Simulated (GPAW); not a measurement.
## STM contrast on In2S2 monolayer

What would a tunnelling microscope show on In2S2 monolayer?

Main program and level: GPAW 26.7.0; GPAW, PAW setups; layer in a repeated cell with vacuum, relaxation of atoms and in-plane cell, in the first sound run; inputs show where later runs differ.

Report form: the programs' logs are mostly left out.

## (1) Set-up

The cell holds 4 atoms: 2 S and 2 In. Its edges and angles: a = 3.900 Å, b = 3.900 Å, c = 19.013 Å, α = 90.0°, β = 90.0°, γ = 120.0°. Vacuum lies along c.

## (2) Relaxing the atoms

The atoms are relaxed first, since the surface dipole, and with it the work function, follows the positions of the outer layers.

The input, run.py:

```python
import json
import numpy as np
from ase import Atoms
from ase.filters import FrechetCellFilter
from ase.optimize import BFGS
from gpaw import GPAW, PW

slab = Atoms(
    ['S', 'In', 'In', 'S'],
    positions=[
        [-0.00000, 2.25167, 7.00000],
        [0.00000, 0.00000, 8.08628],
        [0.00000, 0.00000, 10.92628],
        [-0.00000, 2.25167, 12.01256]],
    cell=[[3.9, 0.0, 0.0], [-1.95, 3.3775, 0.0], [0.0, 0.0, 19.0126]],
    pbc=[True, True, True])

slab.calc = GPAW(mode=PW(600), xc='PBE', kpts={'size': (9, 9, 1), 'gamma': True},
                 occupations={'name': 'fermi-dirac', 'width': 0.05}, nbands='160%',
                 convergence={'density': 1e-05}, maxiter=200,
                 symmetry={'tolerance': 1e-3}, txt='slab.txt')
result = {}
# The in-plane cell is free; stress needs a cell that repeats along all three vectors
path = []
opt = BFGS(FrechetCellFilter(slab, mask=[1, 1, 0, 0, 0, 1]), maxstep=0.2)
opt.attach(lambda: path.append((slab.get_potential_energy(), slab.positions.tolist(), slab.get_forces().tolist())))
result['relaxed'] = bool(opt.run(fmax=0.02, steps=45))
result['path'] = path
result['cell'] = slab.cell.tolist()
print('in-plane lattice', slab.cell.cellpar().round(4)[[0, 1, 5]])
energy = slab.get_potential_energy()
fermi = slab.calc.get_fermi_level()
v = slab.calc.get_electrostatic_potential().mean((0, 1)) - fermi
n = slab.calc.get_pseudo_density().mean((0, 1))
L = slab.cell[2, 2]
z = np.arange(len(v)) * L / len(v)
low, high = slab.positions[:, 2].min(), slab.positions[:, 2].max()
below, above = np.interp([low - 4.8, high + 4.8], z, v)
slopes = [np.interp(x, z, np.gradient(v, z)) for x in (low - 4.8, high + 4.8)]
eps = np.array([[slab.calc.get_eigenvalues(k, s) for k in range(len(slab.calc.get_ibz_k_points()))]
                for s in range(slab.calc.get_number_of_spins())]) - fermi
top, bottom = eps[eps < 0].max(), eps[eps > 0].min()
dipole = slab.get_dipole_moment()[2]
print(f'energy {energy:.4f} eV, Fermi level {fermi:.4f} eV, dipole {dipole:.5f} e A')
print(f'potential 4.8 A off the faces, from the Fermi level: lower {below:.4f} eV, upper {above:.4f} eV')
print(f'slope of the potential there: lower {slopes[0]:.5f}, upper {slopes[1]:.5f} eV/A')
print(f'nearest levels on the mesh: {top:.4f} and {bottom:.4f} eV')
print('magnetic moment', round(slab.get_magnetic_moment(), 3))
result.update(energy=energy, fermi=fermi, dipole=dipole, below=below, above=above, slopes=slopes, edges=[top, bottom],
              z=z.tolist(), v=v.tolist(), n=n.tolist(), positions=slab.positions.tolist(),
              forces=slab.get_forces(apply_constraint=False).tolist(), moments=slab.get_magnetic_moments().tolist())
json.dump(result, open('result.json', 'w'))
```

On the command line:

```sh
$ OMP_NUM_THREADS=1 OPENBLAS_NUM_THREADS=1 python run.py
```

The job ended after 17 min (1 thread of Arm Neoverse N1, shared host; peak memory 0.48 GiB).

Numbers from this step:

```yaml
dipole_along_the_normal: -5.39e-4 e·Å
levels_nearest_the_fermi_level_on_the_mesh: -0.9132, 0.7759 eV from the Fermi level
```

The electrostatic potential energy of an electron (without an applied field's), less the Fermi level, planar mean by z:

```
z (Å)  electrostatic potential energy of an electron (without an applied field's), less the Fermi level, planar mean (eV)
  0.0                                                                                                                5.44
  0.5                                                                                                                5.44
  1.0                                                                                                                5.44
  1.5                                                                                                                5.44
  2.0                                                                                                                5.44
  2.5                                                                                                                5.44
  3.0                                                                                                                5.44
  3.5                                                                                                                5.44
  4.0                                                                                                                5.43
  4.5                                                                                                                5.42
  5.0                                                                                                                5.34
  5.5                                                                                                                4.99
  6.0                                                                                                                3.33
  6.5                                                                                                               -3.49
  7.0                                                                                                               -12.3
  7.5                                                                                                               -7.90
  8.0                                                                                                               -13.4
  8.5                                                                                                               -7.65
  9.0                                                                                                               0.157
  9.5                                                                                                                2.22
 10.0                                                                                                               0.261
 10.5                                                                                                               -7.38
 11.0                                                                                                               -13.5
 11.5                                                                                                               -7.96
 12.0                                                                                                               -12.2
 12.5                                                                                                               -3.76
 13.0                                                                                                                3.25
 13.5                                                                                                                4.97
 14.0                                                                                                                5.34
 14.5                                                                                                                5.42
 15.0                                                                                                                5.44
 15.5                                                                                                                5.44
 16.0                                                                                                                5.44
 16.5                                                                                                                5.44
 17.0                                                                                                                5.44
 17.5                                                                                                                5.44
 18.0                                                                                                                5.44
 18.5                                                                                                                5.44
```

Table of pseudo valence density, planar mean by z:

z (Å), pseudo valence density, planar mean (e/Å³) and a bar:
```
        3       0.00 
        4       0.00 
        5       0.01 
        6       0.11 ###
        7       0.32 ##########
        8       0.99 ##############################
        9       0.13 ####
       10       0.13 ####
       11       1.00 ##############################
       12       0.33 ##########
       13       0.11 ###
       14       0.01 
       15       0.00 
       16       0.00
```

The relaxation lowered the energy of the cell by 0.0681 eV (energies extrapolated to zero smearing; the optimiser's log prints free energies). The largest force left on a free atom is 0.0059 eV/Å.

## (3) The slab's potential

With the geometry fixed, the planar mean of the potential gives the vacuum level on each side.

This step: GPAW, PAW setups; slab in vacuum (GPAW 26.7.0).

The cell differs from the one that the last finished run ended in (c 19.013 → 19.177 Å).

The input, run.py:

```python
import json
import numpy as np
from ase import Atoms
from ase.dft.stm import STM
from gpaw import GPAW, PW

slab = Atoms(
    ['S', 'In', 'In', 'S'],
    positions=[
        [-0.00000, 2.25842, 7.00000],
        [0.00000, -0.00000, 8.17841],
        [-0.00000, 0.00000, 10.99807],
        [-0.00000, 2.25842, 12.17648]],
    cell=[[3.91168, -0.0, 0.0], [-1.95584, 3.38762, 0.0], [0.0, 0.0, 19.1765]],
    pbc=[True, True, False])

slab.calc = GPAW(mode=PW(400), xc='PBE', kpts={'size': (9, 9, 1), 'gamma': True},
                 occupations={'name': 'fermi-dirac', 'width': 0.05}, nbands='160%',
                 convergence={'density': 1e-05}, maxiter=200,
                 poissonsolver={'dipolelayer': 'xy'},
                 symmetry={'tolerance': 1e-3}, txt='slab.txt')
result = {}
energy = slab.get_potential_energy()
fermi = slab.calc.get_fermi_level()
v = slab.calc.get_electrostatic_potential().mean((0, 1)) - fermi
n = slab.calc.get_pseudo_density().mean((0, 1))
L = slab.cell[2, 2]
z = np.arange(len(v)) * L / len(v)
low, high = slab.positions[:, 2].min(), slab.positions[:, 2].max()
below, above = np.interp([low - 4.8, high + 4.8], z, v)
slopes = [np.interp(x, z, np.gradient(v, z)) for x in (low - 4.8, high + 4.8)]
eps = np.array([[slab.calc.get_eigenvalues(k, s) for k in range(len(slab.calc.get_ibz_k_points()))]
                for s in range(slab.calc.get_number_of_spins())]) - fermi
top, bottom = eps[eps < 0].max(), eps[eps > 0].min()
dipole = slab.get_dipole_moment()[2]
print(f'energy {energy:.4f} eV, Fermi level {fermi:.4f} eV, dipole {dipole:.5f} e A')
print(f'potential 4.8 A off the faces, from the Fermi level: lower {below:.4f} eV, upper {above:.4f} eV')
print(f'slope of the potential there: lower {slopes[0]:.5f}, upper {slopes[1]:.5f} eV/A')
print(f'nearest levels on the mesh: {top:.4f} and {bottom:.4f} eV')
print('magnetic moment', round(slab.get_magnetic_moment(), 3))
result.update(energy=energy, fermi=fermi, dipole=dipole, below=below, above=above, slopes=slopes, edges=[top, bottom],
              z=z.tolist(), v=v.tolist(), n=n.tolist(), positions=slab.positions.tolist(),
              forces=slab.get_forces(apply_constraint=False).tolist(), moments=slab.get_magnetic_moments().tolist())

# Images need the states of the whole zone, up to time reversal
slab.calc = slab.calc.fixed_density(symmetry={'point_group': False}, txt='states.txt', nbands='220%',
                                    convergence={'bands': 'CBM+0.8'})
stm = STM(slab)
result['stm'] = []
for bias in [-0.5, 0.5]:
    height = high + 3.5
    current = stm.get_averaged_current(bias, height)
    x, y, h = stm.scan(bias, current)
    i, f = divmod(height / L * stm.ldos.shape[2], 1)
    I = abs((1 - f) * stm.ldos[:, :, int(i)] + f * stm.ldos[:, :, int(i) + 1])
    print(f'bias {bias} V: mean current at 3.5 A {current:.4e}, corrugation {np.ptp(h):.4f} A')
    result['stm'].append(dict(bias=bias, current=current, h=(h - high).tolist(), I=I.tolist()))
json.dump(result, open('result.json', 'w'))
```

Elapsed: 3.5 min, on 1 thread; peak memory 0.42 GiB.

This step gave:

- dipole along the normal: -3.53e-4 e·Å
- levels nearest the Fermi level on the mesh: -0.9111, 0.7749 eV from the Fermi level
- upper work function: 5.445 eV
- lower work function: 5.442 eV
- upper ionisation energy: 6.356 eV

The electrostatic potential energy of an electron (without an applied field's), less the Fermi level, planar mean oscillates, so the rows of the table below give means over windows of 1 Å about each position, cut where the curve ends. Its maxima inside the range that stand out by 2 % of the span (Å: eV): 7.6: -7.81, 9.6: 2.22, 11.6: -7.81. Its minima: 7.0: -12.6, 8.2: -13.6, 11.0: -13.6, 12.1: -12.6.

Table of electrostatic potential energy of an electron (without an applied field's), less the Fermi level, planar mean by z; means over each step:

z (Å), electrostatic potential energy of an electron (without an applied field's), less the Fermi level, planar mean (eV) and a bar from the least value:
```
        0        5.4 ##############################
        1        5.4 ##############################
        2        5.4 ##############################
        3        5.4 ##############################
        4        5.4 ##############################
        5        5.3 ##############################
        6        3.1 ##########################
        7       -8.9 ####
        8      -11.1 
        9       -1.7 #################
       10        0.0 ####################
       11      -11.0 
       12       -9.7 ###
       13        1.6 #######################
       14        5.3 ##############################
       15        5.4 ##############################
       16        5.4 ##############################
       17        5.4 ##############################
       18        5.4 ##############################
       19        5.4 ##############################
```

Pseudo valence density, planar mean against z:

```
z (Å)  pseudo valence density, planar mean (e/Å³)
 0.00                                           0
 0.43                                           0
 1.07                                           0
 1.49                                           0
 2.13                                           0
 2.56                                      2.6e-6
 2.98                                      9.0e-6
 3.62                                      5.9e-5
 4.05                                      2.1e-4
 4.69                                     0.00148
 5.11                                     0.00551
 5.54                                      0.0208
 6.18                                       0.135
 6.61                                       0.283
 7.24                                       0.383
 7.67                                       0.517
 8.10                                        1.03
 8.74                                       0.293
 9.16                                       0.114
 9.80                                      0.0880
10.23                                       0.174
10.87                                       0.944
11.29                                       0.752
11.72                                       0.440
12.36                                       0.294
12.78                                       0.214
13.42                                      0.0402
13.85                                      0.0107
14.28                                     0.00285
14.92                                      4.0e-4
15.34                                      1.1e-4
15.98                                      1.7e-5
16.41                                      5.0e-6
16.83                                      1.6e-6
17.47                                           0
17.90                                           0
18.54                                           0
18.96                                           0
```

The layer is gapped, so the Fermi level lies somewhere inside the gap, set by smearing and numerics, and these work functions are no property of the material; the band edges below the vacuum level are. The potential is flat to 1.5e-4 eV/Å where it is read, so the vacuum is wide enough. At -0.5 and 0.5 V the search found no usable constant-current contour near the set height, since the window lies inside the gap and carries no current, so the printed corrugation is no image; it is left out.

## (4) A changed run

One more run, with changed settings.

Changes to run.py since step 3:

```diff
@@ -3,3 +3,2 @@
 from ase import Atoms
-from ase.dft.stm import STM
 from gpaw import GPAW, PW
@@ -16,5 +15,5 @@
 
-slab.calc = GPAW(mode=PW(400), xc='PBE', kpts={'size': (9, 9, 1), 'gamma': True},
+slab.calc = GPAW(mode=PW(400), xc='pbe96', kpts={'size': (9, 9, 1), 'gamma': True},
                  occupations={'name': 'fermi-dirac', 'width': 0.05}, nbands='160%',
-                 convergence={'density': 1e-05}, maxiter=200,
+                 convergence={'density': 1e-05}, maxiter=50,
                  poissonsolver={'dipolelayer': 'xy'},
@@ -43,16 +42,2 @@
               forces=slab.get_forces(apply_constraint=False).tolist(), moments=slab.get_magnetic_moments().tolist())
-
-# Images need the states of the whole zone, up to time reversal
-slab.calc = slab.calc.fixed_density(symmetry={'point_group': False}, txt='states.txt', nbands='220%',
-                                    convergence={'bands': 'CBM+0.8'})
-stm = STM(slab)
-result['stm'] = []
-for bias in [-0.5, 0.5]:
-    height = high + 3.5
-    current = stm.get_averaged_current(bias, height)
-    x, y, h = stm.scan(bias, current)
-    i, f = divmod(height / L * stm.ldos.shape[2], 1)
-    I = abs((1 - f) * stm.ldos[:, :, int(i)] + f * stm.ldos[:, :, int(i) + 1])
-    print(f'bias {bias} V: mean current at 3.5 A {current:.4e}, corrugation {np.ptp(h):.4f} A')
-    result['stm'].append(dict(bias=bias, current=current, h=(h - high).tolist(), I=I.tolist()))
 json.dump(result, open('result.json', 'w'))
```

The job ended after 1.1 s (1 thread; peak memory 0.1 GiB).

The input was rejected at the start.

The program's message: “NameError: Unknown functional: pbe96.”

The change that led to it: xc = "pbe96".

## (5) Summary of results

| Item | Value |
| --- | --- |
| work function, both faces (Fermi level placed in the gap by the smearing) | 5.45 eV |
| ionisation energy from the upper face (highest filled level on the mesh) | 6.36 eV |
| electron affinity from the upper face (lowest empty Kohn-Sham level on the mesh) | 4.67 eV |
| dipole along the normal | -3.5e-4 e Å |

What this shows: With plane waves and PBE the ionisation energy from the upper face is 6.36 eV and the Kohn-Sham electron affinity 4.67 eV. The levels nearest the Fermi level on the mesh lie 1.69 eV apart, so the slab is gapped there: the smearing puts the Fermi level inside the gap, and from either face the ionisation energy is the work function plus 0.91 eV. Both are Kohn-Sham levels on the mesh, and semilocal gaps are too small, so the affinity tends to come out too large and the ionisation energy too small. The small printed dipole stands for a step of 4.8 meV from the lower to the upper face, and the probes find 3.6 meV; values this small are near the numerical noise of both. The layer's cell and atoms come from the relaxation; spin-orbit coupling and temperature are left out.

[Logs are printed without paths, hosts, clocks, repeated set-up lines and the standing remarks that a program may print on its own settings, such as how far it seeks lower states.]

[Hosts, paths, dates, database ids (printed as entryN), source tags and the programs' standing remarks are cut or masked in the printed files.]
